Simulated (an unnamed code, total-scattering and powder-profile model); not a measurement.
# A powder scan of ScTi3Sn2

Simulated profile: kinematic lines, pseudo-Voigt shape with a Gaussian part from the instrument and a Lorentzian part 0.9λ/(D cos θ) + 4ε tan θ from the sample; no absorption or asymmetry.

Set-up: Cu Kα1+Kα2 X-rays, λ = 1.5406 Å (Kα1); 5° to 95° in steps of 0.01°; instrument width H² = U tan²θ + V tan θ + W with U = 0.0162, V = -0.00481, W = 0.00887 deg²; strongest peak 100000 counts, Poisson noise, background 1 % of it at low angle. The phase is pure ScTi3Sn2. The structure is made up (other elements in a known structure type) and was relaxed with DFT (PBE) in that symmetry; it need not be stable. Peaks picked from the smoothed scan:

```csv
2θ (°),height,FWHM (°)
18.307,49.5,0.198
18.782,20.6,0.154
26.340,1.6,0.215
31.981,40.9,0.223
37.343,100.0,0.240
38.084,27.1,0.209
41.882,29.2,0.252
42.559,9.4,0.213
49.759,5.4,0.241
50.547,17.9,0.282
54.184,0.9,0.297
56.975,5.7,0.301
58.608,0.8,0.305
60.537,17.5,0.316
64.320,4.0,0.325
66.835,9.7,0.337
68.308,11.0,0.355
70.103,3.3,0.175
70.595,5.5,0.374
71.389,4.0,0.321
79.589,10.0,0.407
81.427,1.7,0.193
82.065,2.5,0.693
84.360,0.8,0.415
86.194,4.7,0.443
90.138,2.3,0.464
93.529,2.0,0.479
```

Picked widths are read at half the prominence, so those of peaks with close neighbours or at the end of the range are artefacts. Each line has a Kα2 partner, which isn't picked apart here.

Q: What cell do the peaks give, and how far can it be trusted?

On hexagonal axes (1/d² = 4(h² + hk + k²)/(3a²) + l²/c²) the peaks free of neighbours at other d are 18.307° = 100, 18.782° = 001, 31.981° = 110, 37.343° = 111, 38.084° = 002, 41.882° = 201, 42.559° = 102, 49.759° = 210, 50.547° = 112, 56.975° = 300, 60.537° = 301, 64.320° = 212, 66.835° = 220, 68.308° = 113, 71.389° = 203, 79.589° = 222, 86.194° = 303, 90.138° = 114. Least squares on the picked positions gives a = 5.5945 Å, c = 4.7236 Å, r.m.s. 0.0085° in 2θ. The other picked peaks are weak, overlap or lie at the end of the range, and are left out of the fit. Where Kα1 and Kα2 aren't resolved the maximum lies above the Kα1 position, which biases the cell low.

The simulation used a = 5.5955 Å, c = 4.7239 Å in P6/mmm, with crystallites of 60 nm; 36 lines above 0.2 % of the strongest lie in the range and 27 maxima were picked. The fitted edges miss the true ones by up to 0.0010 Å.

In the true structure no condition holds for general hkl: the lattice is primitive. The space group sets no further condition on zones or rows. Absences alone leave P3, P-3, P312, P321, P3m1, P31m, P-31m, P-3m1, P6, P-6, P6/m, P622, P6mm, P-6m2, P-62m and P6/mmm; intensities must choose among them.

Run time: 17 s on 4 threads of Arm Neoverse V2, shared host (unnamed code, cell relaxation, PBE, ScTi3Sn2, 6 atoms, k-mesh 5×5×7, cutoff 420 eV).

[Logs are printed without paths, hosts, clocks, repeated set-up lines and the standing remarks that a program may print on its own settings, such as how far it seeks lower states.]

[A formula made up here can match a known compound.]
